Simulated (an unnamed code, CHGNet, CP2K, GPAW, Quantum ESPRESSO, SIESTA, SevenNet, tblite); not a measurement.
# Quantum ESPRESSO on random packing of 61Li2S-17P2S5-22LiCl (mol %) (62 atoms): settings against a plane-wave reference

Aim: run random packing of 61Li2S-17P2S5-22LiCl (mol %) (62 atoms) in Quantum ESPRESSO and see how near its forces come to a plane-wave reference.

Calculated with Quantum ESPRESSO 7.5; the method is named at each step.

## Step 1: The structure

The cell holds 62 atoms: 26 Li, 26 S, 6 P and 4 Cl. Cell: a = 10.731 Å, b = 10.731 Å, c = 10.731 Å, α = 90.0°, β = 90.0°, γ = 90.0°. 62 atoms (26 Li, 26 S, 6 P, 4 Cl) packed at random in a cube at 1.8 g/cm³ and pushed apart as soft spheres, cations and anions kept from their own kind; a start for melting by ab initio MD, not an equilibrated structure. Then every atom was moved at random, 0.05 Å r.m.s. a Cartesian component.

The yardstick, on the same geometry:

```
method                 : Kohn-Sham DFT, PBE, PAW, plane waves (unnamed code); cutoff 420 eV, Γ point, fermi-dirac smearing of 0.05 eV; PAW set soft_2
r.m.s. force component : 0.6146 eV/Å
longest force          : 2.328 eV/Å
pressure               : -0.6433 GPa
SCF cycles             : 11
time                   : 4.5 s on 8 threads of Arm Neoverse V2, shared host
CPU time               : 31 s
```

## Step 2: PBE, sssp-1.3.0-efficiency, 45/360 Ry

Method: Kohn-Sham DFT, PBE, SSSP efficiency 1.3.0 pseudopotentials, plane waves.

Input file pw.in:

```
&control
  calculation = 'scf'
  pseudo_dir = './pseudo'
  outdir = './tmp'
  disk_io = 'none'
  tprnfor = .true.
  tstress = .true.
/
&system
  ibrav = 0
  nat = 62
  ntyp = 4
  ecutwfc = 45
  ecutrho = 360
  nosym = .true.
  occupations = 'smearing'
  smearing = 'fd'
  degauss = 0.003675
/
&electrons
  conv_thr = 3.1e-07
  electron_maxstep = 100
  mixing_beta = 0.4
  mixing_mode = 'plain'
  diagonalization = 'david'
/
ATOMIC_SPECIES
Li 6.940 Li.upf
S 32.060 S.upf
P 30.974 P.upf
Cl 35.450 Cl.upf
CELL_PARAMETERS angstrom
10.73070 0.00000 0.00000
0.00000 10.73070 0.00000
0.00000 0.00000 10.73070
ATOMIC_POSITIONS crystal
Li 0.97120 0.00549 0.57681
Li 0.40835 0.80944 0.15454
Li 0.98034 0.50409 0.43001
Li 0.66960 0.02867 0.09513
Li 0.31880 0.26943 0.56089
Li 0.47706 0.50371 0.81912
Li 0.15892 0.36128 0.99988
Li 0.73348 0.85169 0.73855
Li 0.84880 0.34559 0.95435
Li 0.18554 0.11129 0.35091
Li 0.07493 0.85102 0.82329
Li 0.02448 0.16915 0.79755
Li 0.86792 0.33723 0.65087
Li 0.42293 0.05399 0.76837
Li 0.81072 0.33225 0.28569
Li 0.46910 0.21863 0.15778
Li 0.56376 0.98152 0.54677
Li 0.43891 0.67954 0.60414
Li 0.68780 0.59680 0.28496
Li 0.14600 0.84037 0.27190
Li 0.13914 0.08076 0.06159
Li 0.12045 0.46920 0.68406
Li 0.74809 0.89287 0.34044
Li 0.85642 0.72962 0.09059
Li 0.40781 0.80794 0.85997
Li 0.05802 0.55487 0.17411
S 0.59059 0.68164 0.76162
S 0.44265 0.37579 0.29624
S 0.51180 0.62636 0.38705
S 0.73492 0.82185 0.94761
S 0.02605 0.37070 0.82719
S 0.16001 0.31362 0.29254
S 0.69573 0.18109 0.49067
S 0.25238 0.63386 0.26146
S 0.39759 0.86299 0.49907
S 0.93899 0.74187 0.30204
S 0.01515 0.21182 0.57596
S 0.85727 0.08067 0.90860
S 0.68505 0.45187 0.62715
S 0.21434 0.05777 0.78784
S 0.61970 0.79193 0.20210
S 0.46793 0.05223 0.29902
S 0.55398 0.22935 0.71889
S 0.66842 0.24207 0.12415
S 0.27935 0.54075 0.53710
S 0.54782 0.54436 0.09355
S 0.33338 0.28588 0.88558
S 0.83746 0.83623 0.54329
S 0.86443 0.11890 0.25866
S 0.39842 0.04513 0.01505
S 0.11979 0.86744 0.49697
S 0.85703 0.47345 0.11359
P 0.58761 0.32138 0.95457
P 0.93214 0.95759 0.17572
P 0.71978 0.17046 0.80377
P 0.77787 0.64207 0.52994
[... 2 atom lines left out ...]
Cl 0.25548 0.78134 0.72413
Cl 0.94652 0.58313 0.63207
Cl 0.07673 0.77563 0.04789
Cl 0.27892 0.61858 0.95942
K_POINTS gamma
```

The run is started by

```console
> OMP_NUM_THREADS=1 mpirun -np 2 pw.x -in pw.in > output.txt
```

The log of the run:

```text
Program PWSCF
     gamma-point specific algorithms are used
     Parallelization info
     sticks:   dense  smooth     PW     G-vecs:    dense   smooth      PW
     Min        5892    2950    739               480879   169941   21249
     Max        5893    2951    742               480884   169942   21250
     Sum       11785    5901   1481               961763   339883   42499
     bravais-lattice index     =            0
     lattice parameter (alat)  =      20.2781  a.u.
     unit-cell volume          =    8338.3623 (a.u.)^3
     number of atoms/cell      =           62
     number of atomic types    =            4
     number of electrons       =       292.00
     number of Kohn-Sham states=          175
     kinetic-energy cutoff     =      45.0000  Ry
     charge density cutoff     =     360.0000  Ry
     scf convergence threshold =      3.1E-07
     mixing beta               =       0.4000
     number of iterations used =            8  plain     mixing
     Exchange-correlation=  SLA  PW   PBX  PBC
                           (   1   4   3   4   0   0   0)
     crystal axes: (cart. coord. in units of alat)
               a(1) = (   1.000000   0.000000   0.000000 )
               a(2) = (   0.000000   1.000000   0.000000 )
               a(3) = (   0.000000   0.000000   1.000000 )
     reciprocal axes: (cart. coord. in units 2 pi/alat)
               b(1) = (  1.000000  0.000000  0.000000 )
               b(2) = (  0.000000  1.000000  0.000000 )
               b(3) = (  0.000000  0.000000  1.000000 )
     PseudoPot. # 1 for Li:
     Pseudo is Ultrasoft, Zval =  3.0
     PseudoPot. # 2 for S :
     Pseudo is Ultrasoft + core correction, Zval =  6.0
     PseudoPot. # 3 for P :
     Pseudo is Ultrasoft + core correction, Zval =  5.0
     PseudoPot. # 4 for Cl:
     Pseudo is Ultrasoft + core correction, Zval =  7.0
     atomic species   valence    mass     pseudopotential
     Li                3.00     6.94000     Li( 1.00)
     S                 6.00    32.06000     S ( 1.00)
     P                 5.00    30.97400     P ( 1.00)
     Cl                7.00    35.45000     Cl( 1.00)
     No symmetry found
   Cartesian axes
     number of k points=     1  Fermi-Dirac smearing, width (Ry)=  0.0037
                       cart. coord. in units 2pi/alat
        k(    1) = (   0.0000000   0.0000000   0.0000000), wk =   2.0000000
     Dense  grid:   480882 G-vectors     FFT dimensions: ( 125, 125, 125)
     Smooth grid:   169942 G-vectors     FFT dimensions: (  90,  90,  90)
     Initial potential from superposition of free atoms
     starting charge     280.2788, renormalised to     292.0000
     negative rho (up, down):  6.221E-02 0.000E+00
     Starting wfcs are  274 randomized atomic wfcs
     Self-consistent Calculation
     iteration #  1     ecut=    45.00 Ry     beta= 0.40
     negative rho (up, down):  6.074E-02 0.000E+00
     total energy              =   -1210.20732283 Ry
     estimated scf accuracy    <      22.48884720 Ry
     iteration #  2     ecut=    45.00 Ry     beta= 0.40
     negative rho (up, down):  6.022E-02 0.000E+00
     total energy              =   -1204.13335124 Ry
     estimated scf accuracy    <     233.22659416 Ry
     iteration #  3     ecut=    45.00 Ry     beta= 0.40
     negative rho (up, down):  6.004E-02 0.000E+00
     total energy              =   -1220.20723379 Ry
     estimated scf accuracy    <       9.90755931 Ry
     iteration #  4     ecut=    45.00 Ry     beta= 0.40
     negative rho (up, down):  5.990E-02 0.000E+00
     total energy              =   -1220.98995723 Ry
     estimated scf accuracy    <       4.07089909 Ry
     iteration #  5     ecut=    45.00 Ry     beta= 0.40
     negative rho (up, down):  5.967E-02 0.000E+00
     total energy              =   -1221.31869454 Ry
     estimated scf accuracy    <       1.34489916 Ry
     iteration #  6     ecut=    45.00 Ry     beta= 0.40
[...]
total energy              =   -1221.34563484 Ry
     estimated scf accuracy    <       1.24484110 Ry
[...]
total energy              =   -1221.45259127 Ry
[...]
iteration # 32     ecut=    45.00 Ry     beta= 0.40
[...]
total energy              =   -1221.45259133 Ry
     estimated scf accuracy    <       0.00000109 Ry
     iteration # 33     ecut=    45.00 Ry     beta= 0.40
[...]
total energy              =   -1221.45259140 Ry
     estimated scf accuracy    <       0.00000087 Ry
     iteration # 34     ecut=    45.00 Ry     beta= 0.40
     negative rho (up, down):  5.853E-02 0.000E+00
     End of self-consistent calculation
          k = 0.0000 0.0000 0.0000 ( 21250 PWs)   bands (ev):
   -44.2152 -43.9826 -43.9158 -43.1389 -42.9506 -42.8274 -42.7717 -42.7334
   -42.7218 -42.6560 -42.5558 -42.5349 -42.5150 -42.4715 -42.3661 -42.3068
   -42.1326 -42.0711 -42.0344 -42.0070 -41.9568 -41.9333 -41.6863 -41.6502
   -41.6268 -41.4282 -15.6875 -11.6664 -11.5404 -11.4975 -11.2857 -10.7734
   -10.6359 -10.5513 -10.3585 -10.0848  -9.6119  -9.3275  -9.0529  -8.8714
    -8.8396  -8.6469  -8.5425  -8.4104  -8.1960  -8.1360  -8.0446  -8.0267
[...]
3.0909   3.1633   3.1834   3.2213   3.2892   3.2967   3.3620   3.4318
     3.5212   3.5417   3.6195   3.7391   3.7777   3.8724   4.0222   4.2149
     4.4507   4.7838   5.0090   5.3184   5.7121   5.9303   6.0325   6.2635
     6.3894   6.5066   6.5885   6.7681   6.9258   7.0082   7.3978
     the Fermi energy is     3.1672 ev
!    total energy              =   -1221.45259127 Ry
     estimated scf accuracy    <       0.00000029 Ry
     smearing contrib. (-TS)   =      -0.02751490 Ry
     internal energy E=F+TS    =   -1221.42507637 Ry
     The total energy is F=E-TS. E is the sum of the following terms:
     one-electron contribution =    -321.63605025 Ry
     hartree contribution      =     226.19905036 Ry
     xc contribution           =    -370.18844984 Ry
     ewald contribution        =    -755.79962664 Ry
     convergence has been achieved in  34 iterations
     negative rho (up, down):  5.853E-02 0.000E+00
     Forces acting on atoms (cartesian axes, Ry/au):
     atom    1 type  1   force =     0.00952278    0.01589109   -0.00503428
     atom    2 type  1   force =    -0.00454150   -0.00332845    0.00560522
     atom    3 type  1   force =     0.03106847   -0.00414369   -0.02134528
     atom    4 type  1   force =    -0.00865219   -0.02407027   -0.00363759
     atom    5 type  1   force =    -0.01175969    0.01974169   -0.00454396
     atom    6 type  1   force =    -0.01112900    0.00375425    0.01702799
[...]
atom   60 type  4   force =     0.06242308    0.01483607   -0.01165548
     atom   61 type  4   force =    -0.00785046    0.01971432   -0.02250051
     atom   62 type  4   force =     0.02738290   -0.02529214    0.00259419
     Total force =     0.326566     Total SCF correction =     0.000960
     Computing stress (Cartesian axis) and pressure
     negative rho (up, down):  5.853E-02 0.000E+00
          total   stress  (Ry/bohr**3)                   (kbar)     P=       -6.47
  -0.00005719  -0.00001880  -0.00000143           -8.41       -2.77       -0.21
  -0.00001880  -0.00005221   0.00002227           -2.77       -7.68        3.28
  -0.00000143   0.00002227  -0.00002247           -0.21        3.28       -3.31
     Message from routine punch:
     Nothing written, as per user request (disk_io='none')
```

Banners, paths, timers and routine set-up lines are dropped from the logs unmarked, and long logs keep their key lines alone; longer cuts are marked.

Against the reference:

```yaml
r_m_s_force_component: 0.6157 eV/Å
r_m_s_difference_of_force_components: 2.523 meV/Å
longest_difference_of_force_vectors: 15.49 meV/Å
force_difference_over_r_m_s_force: 0.4105 %
slope_of_forces_against_the_reference_s: 1.002
correlation_of_force_components: 1
pressure: -0.6467 GPa
pressure_difference: -0.0034 GPa
```

Length of the force difference by element (eV/Å):

```csv
element,atoms,mean,most
Cl,4,0.0028,0.0069
Li,26,0.0015,0.0035
P,6,0.0071,0.012
S,26,0.004,0.015
```

A closer look about Cl59, one of the 4 Cl atoms: 9 atoms, nearest first, numbered in the order of the input, with positions taken from that point.

```csv
atom,x,y,z,distance (Å),Fx,Fy,Fz (eV/Å)
Cl59,0.00,0.00,0.00,0.00,-0.08,-0.14,0.35
Li25,1.63,0.29,1.46,2.21,0.07,-0.47,0.45
Li11,-1.94,0.75,1.06,2.33,0.36,-0.12,0.32
Li18,1.97,-1.09,-1.29,2.59,-0.30,-0.08,-0.14
S51,-1.46,0.92,-2.44,2.99,0.53,0.38,-1.07
S35,1.52,0.88,-2.42,2.99,-0.93,1.19,-0.75
S40,-0.44,2.97,0.68,3.08,-0.32,0.54,0.48
Cl62,0.25,-1.75,2.52,3.08,0.70,-0.65,0.07
S45,0.26,-2.58,-2.01,3.28,-0.61,-0.44,-0.23
```

Forces lie 0.41 % from the reference's.

## Step 3: PBE, sssp-1.3.0-efficiency, 45/360 Ry, rmm-davidson

Method: Kohn-Sham DFT, PBE, SSSP efficiency 1.3.0 pseudopotentials, plane waves.

Changes to pw.in since step 2:

```diff
@@ -24,3 +24,3 @@
   mixing_mode = 'plain'
-  diagonalization = 'david'
+  diagonalization = 'rmm-davidson'
 /
```

The run is started by

```console
> OMP_NUM_THREADS=1 mpirun -np 4 pw.x -in pw.in > output.txt
```

The log of the run:

```text
[banner, memory and clock lines left out]
Program PWSCF
     gamma-point specific algorithms are used
     one sub-group per band group will be used
     bravais-lattice index     =            0
     lattice parameter (alat)  =      20.2781  a.u.
     unit-cell volume          =    8338.3623 (a.u.)^3
     number of atoms/cell      =           62
     number of atomic types    =            4
     number of electrons       =       292.00
[... lines left out ...]
     scf convergence threshold =      3.1E-07
[... lines left out ...]
     number of k points=     1  Fermi-Dirac smearing, width (Ry)=  0.0037
[... lines left out ...]
     total energy              =   -1210.20852778 Ry
[... lines left out ...]
     total energy              =   -1204.19810887 Ry
[... lines left out ...]
     total energy              =   -1219.21870888 Ry
[... lines left out ...]
     total energy              =   -1221.45259127 Ry
[... lines left out ...]
     total energy              =   -1221.45259129 Ry
[... lines left out ...]
   -42.7218 -42.6557 -42.5557 -42.5348 -42.5149 -42.4714 -42.3662 -42.3067
   -42.1325 -42.0710 -42.0343 -42.0070 -41.9566 -41.9331 -41.6860 -41.6502
[...]
3.5211   3.5417   3.6194   3.7391   3.7777   3.8723   4.0222   4.2148
     4.4507   4.7838   5.0089   5.3184   5.7120   5.9302   6.0325   6.2635
     6.3894   6.5065   6.5884   6.7680   6.9258   7.0082   7.3967
     the Fermi energy is     3.1672 ev
!    total energy              =   -1221.45259133 Ry
     estimated scf accuracy    <       0.00000026 Ry
     smearing contrib. (-TS)   =      -0.02751741 Ry
     internal energy E=F+TS    =   -1221.42507392 Ry
     The total energy is F=E-TS. E is the sum of the following terms:
     one-electron contribution =    -321.63758800 Ry
     hartree contribution      =     226.20047145 Ry
     xc contribution           =    -370.18833073 Ry
     ewald contribution        =    -755.79962664 Ry
     convergence has been achieved in  38 iterations
     negative rho (up, down):  5.853E-02 0.000E+00
     Forces acting on atoms (cartesian axes, Ry/au):
     atom    1 type  1   force =     0.00950701    0.01588361   -0.00501420
     atom    2 type  1   force =    -0.00453840   -0.00330931    0.00558922
     atom    3 type  1   force =     0.03107167   -0.00415771   -0.02134879
[...]
atom   61 type  4   force =    -0.00782859    0.01971339   -0.02250213
     atom   62 type  4   force =     0.02738317   -0.02526534    0.00260921
     Total force =     0.326550     Total SCF correction =     0.000836
     Computing stress (Cartesian axis) and pressure
     negative rho (up, down):  5.853E-02 0.000E+00
          total   stress  (Ry/bohr**3)                   (kbar)     P=       -6.49
  -0.00005734  -0.00001881  -0.00000143           -8.44       -2.77       -0.21
  -0.00001881  -0.00005237   0.00002229           -2.77       -7.70        3.28
  -0.00000143   0.00002229  -0.00002266           -0.21        3.28       -3.33
     Message from routine punch:
     Nothing written, as per user request (disk_io='none')
```

Compared with the plane-wave run:

```
r.m.s. force component                          : 0.6156 eV/Å
r.m.s. difference of force components           : 2.524 meV/Å
longest difference of force vectors             : 15.76 meV/Å
force difference over r.m.s. force              : 0.4106 %
slope of forces against the reference's         : 1.002
correlation of force components                 : 1
pressure                                        : -0.649 GPa
pressure difference                             : -0.0057 GPa
energy less the same-level run's                : 0 meV/atom
r.m.s. force difference from the same-level run : 0.287 meV/Å
```

Against the first run (0.41 %), the force difference from the reference is 0.41 %: another solver or mixer reaches the same state.

The run ends at a pressure of -0.65 GPa, with forces up to 2.3 eV/Å.

(Part 1 of 2 ends here.)

[Also dropped from logs without a mark: logging warnings of Python, and SIESTA's first energy breakdown and zero terms.]

[Logs are printed without paths, hosts, clocks, repeated set-up lines and the standing remarks that a program may print on its own settings, such as how far it seeks lower states.]

[Hosts, paths, dates, database ids (printed as entryN), source tags and the programs' standing remarks are cut or masked in the printed files.]
